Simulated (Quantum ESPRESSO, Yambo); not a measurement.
# Ti2CO2 (MXene monolayer): G0W0 on several meshes in Yambo, part 2 of 2

Wanted: mesh dependence of G0W0 for Ti2CO2 (MXene monolayer).

Quantum ESPRESSO 7.5 and Yambo 5.3.0; PBE and many-body steps on it, plane waves. Known limits of the many-body steps: not at the basis limit.

So far. Step 4 (6×6×1): The gap on the mesh goes from 0.34 eV to 0.96 eV, a correction of +0.61 eV. Step 5 (Empty states on the mesh, 9×9×1 mesh, 108 bands): On this mesh the gap is 0.360 eV.

### Step 6. Conversion and set-up

This step: Yambo 5.3.0; conversion and set-up on PBE, plane waves, norm-conserving pseudopotentials.

The run is started by

```
> (cd o/x.save; p2y > p2y.log; mv SAVE ../..); yambo > setup.log
```

What it wrote:

```text
 Yambo, version 5.3.0

 [02] CORE Variables Setup
 =========================

  [02.01] Unit cells
  ==================

  Cell kind             :  HCP
  Atoms in the cell     :  C  Ti  O
  number of C  atoms    :  1
  number of Ti atoms    :  2
  number of O  atoms    :  2

  List of atomic masses
  Mass of C     :  12.01100
  Mass of Ti    :  47.86700
  Mass of O     :  15.99900

  List of atomic coordinates    : [cc]
  C1       :   0.00000   0.00000  17.00754  order 1
  Ti1       : -0.22322E-09   3.3049       19.477      order 2
[...]
K/Q-points units:
 rlu = crystal or reduced units; cc = cartesian coordinates; iku = interal k-units

 Q [ 1]         [rlu]:  0.000000  0.000000  0.000000
 Q [ 2]         [rlu]:  0.16063E-17  0.11111       0.0000
 Q [ 3]         [rlu]:  0.32125E-17  0.22222       0.0000
[...]
Q [ 8]         [rlu]:  0.111111  0.333333  0.000000
 Q [ 9]         [rlu]:  0.111111  0.444444  0.000000
 Q [10]         [rlu]:  0.222222  0.222222  0.000000
 Q [11]         [rlu]:  0.222222  0.333333  0.000000
 Q [12]         [rlu]:  0.333333  0.333333  0.000000

  [03.01] X indexes
  =================

   [03.01.01] Sigma indexes
   ========================

 [06] Game Over & Game summary
```

### Step 7. 9×9×1

This step: G0W0 on PBE, plane waves, norm-conserving pseudopotentials.

Contents of gw12.in:

```
HF_and_locXC
gw0
dyson
ppa
em1d
rim_cut
rim_w
RandQpts= 3000000
RandGvec= 100 RL
CUTGeo= "slab z"
RandGvecW= 9 RL
EXXRLvcs= 76 Ry
VXCRLvcs= 304 Ry
Chimod= "HARTREE"
% BndsRnXp
 1 | 108 |
%
NGsBlkXp= 9.5 Ry
% LongDrXp
 1 | 1 | 0 |
%
% GbndRnge
 1 | 108 |
%
DysSolver= "n"
ExtendOut
PPAPntXp= 27.21138 eV
% QPkrange
 1 | 1 | 19 | 22 |
 5 | 5 | 19 | 22 |
%
```

The run is started by

```
> OMP_NUM_THREADS=1 mpirun -n 4 yambo -F gw12.in -J gw12 -C gw12 > gw12.log
```

What it wrote:

```text
 Yambo, version 5.3.0

 [02] CORE Variables Setup
 =========================

  [... cell, symmetries and grids as in the set-up ...]

  [02.05] Energies & Occupations
  ==============================

  [X] === General ===
  [X] Electronic Temperature                        :  0.000000  0.000000 [eV K]
  [X] Bosonic    Temperature                        :  0.000000  0.000000 [eV K]
  [X] Finite Temperature mode                       : no
  [X] El. density                                   :  0.27965E+24 [cm-3]
  [X] Fermi Level                                   :  0.788701 [eV]

  [X] === Gaps and Widths ===
  [X] Conduction Band Min                           :  0.360009 [eV]
  [X] Valence Band Max                              :  0.000000 [eV]
  [X] Filled Bands                                  :  20
  [X] Empty Bands                                   :   21  108
  [X] Direct Gap                                    :  0.649980 [eV]
  [X] Direct Gap localized at k                     :  1
  [X] Indirect Gap                                  :  0.360009 [eV]
  [X] Indirect Gap between kpts                     :   1   5
  [X] Last valence band width                       :  2.814655 [eV]
  [X] 1st conduction band width                     :  0.789685 [eV]

 [03] Transferred momenta grid and indexing
 ==========================================

 IBZ Q-points                                      :  12
 BZ  Q-points                                      :   81

 K/Q-points units:
 rlu = crystal or reduced units; cc = cartesian coordinates; iku = interal k-units

 Q [ 1]         [rlu]:  0.000000  0.000000  0.000000
 Q [ 2]         [rlu]:  0.16063E-17  0.11111       0.0000
 Q [ 3]         [rlu]:  0.32125E-17  0.22222       0.0000
[...]
< -Wc [Q = 1] > 0.372388E-1 0.112248E-3 * < -Wc [Q = 2] > 0.004754 0.004616
   < -Wc [Q = 3] > 0.900865E-3 0.884163E-3 * < -Wc [Q = 4] > 0.320935E-3 0.317971E-3
   < -Wc [Q = 5] > 0.151804E-3 0.151008E-3 * < -Wc [Q = 6] > 0.001294 0.001264
   < -Wc [Q = 7] > 0.443539E-3 0.438693E-3 * < -Wc [Q = 8] > 0.199494E-3 0.198325E-3
   < -Wc [Q = 9] > 0.105509E-3 0.105125E-3 * < -Wc [Q = 10] > 0.221632E-3 0.220276E-3
   < -Wc [Q = 11] > 0.120720E-3 0.120258E-3 * < -Wc [Q = 12] > 0.744283E-4 0.742155E-4

  Comparison between head Wc = W - v averages: < Wc > [au] RIM-W/RIM

   < -Wc [G = 1,G`=0] > 0.372388E-1 0.112248E-3 * < -Wc [G = 2,G`=0] >-0.001766 0.000000
   < -Wc [G = 3,G`=0] >-0.001766 0.000000 * < -Wc [G = 4,G`=0] > 0.216394E-4  0.00000
   < -Wc [G = 5,G`=0] > 0.216348E-4  0.00000 * < -Wc [G = 6,G`=0] > 0.114519E-3  0.00000
   < -Wc [G = 7,G`=0] > 0.114522E-3  0.00000 * < -Wc [G = 8,G`=0] >-0.228610E-4  0.00000
   < -Wc [G = 9,G`=0] >-0.228604E-4  0.00000

 [10] G0W0 (W PPA)
 =================

 [  GW  ] Bands range     :    1  108
 [GW/PPA] G damping       :  0.100000 [eV]

 QP @ state[ 1 ] K range:  1  1
 QP @ state[ 1 ] b range:  19  22
 QP @ state[ 2 ] K range:   5   5
 QP @ state[ 2 ] b range:  19  22

  Sc/G bands                                       :    1  108
  Sc/G damping                                     :  0.100000 ev
  Sc bands terminator                              : no
  Sx RL components                                 :  10745

  QP @ state[ 1 ] K range                          :  1  1
  QP @ state[ 1 ] b range                          :  19  22
  QP @ state[ 2 ] K range                          :   5   5
  QP @ state[ 2 ] b range                          :  19  22
  GF energies kind                                 : Perdew, Burke & Ernzerhof(X)+Perdew, Burke & Ernzerhof(C)
  GF WF`s kind                                     : Perdew, Burke & Ernzerhof(X)+Perdew, Burke & Ernzerhof(C)
  Xs energies kind                                 : Perdew, Burke & Ernzerhof(X)+Perdew, Burke & Ernzerhof(C)
  Xs WF`s kind                                     : Perdew, Burke & Ernzerhof(X)+Perdew, Burke & Ernzerhof(C)

 [14] Game Over & Game summary
```

This step gave:

* G0W0 gap on the points computed: 1.129 eV
* starting gap on the mesh: 0.3600 eV
* k of the valence top: 0, 0, 0
* k of the conduction bottom: 0, 0.4444, 0
* least direct G0W0 gap on the computed points: 1.600 eV
* Z at the valence top: 0.7086
* Z at the conduction bottom: 0.6975

Against G0W0 in Yambo (6×6×1 mesh, 108 bands, screening to 129.3 eV, Godby-Needs plasmon pole), the gap moves by +0.169 eV.

### Step 8. The runs together

```csv
run,mesh,bands,screening cutoff (eV),DFT gap (eV),gap on the mesh (eV),direct (eV)
6×6×1,6×6×1,108,129.3,0.345,0.959,1.439
9×9×1,9×9×1,108,129.3,0.360,1.129,1.600
```

### Step 9. Outcome

| Quantity | Value |
| --- | --- |
| 6×6×1 | 0.959 eV |
| 9×9×1 | 1.129 eV |
| known limits | not at the basis limit |

In words: 9×9×1: +0.169 eV against 6×6×1, +0.015 eV of it in the start. Bands and cutoff are finite, so the gap is not at the basis limit. The miss can reach some tenths of an eV and take either sign; the mesh is an error of its own. In the G0W0 runs levels were corrected at 2 k points alone, so a gap called «on the mesh» is the least over those, and an edge elsewhere would be missed.

[Paths, hosts, dates, memory and timing lines, banners, echoed tables and standing remarks are left out of the program output.]

[Logs are printed without paths, hosts, clocks, repeated set-up lines and the standing remarks that a program may print on its own settings, such as how far it seeks lower states.]

[Runs of the session that timed out or met a known fault of the program may be left out.]

[Hosts, paths, dates, database ids (printed as entryN), source tags and the programs' standing remarks are cut or masked in the printed files.]
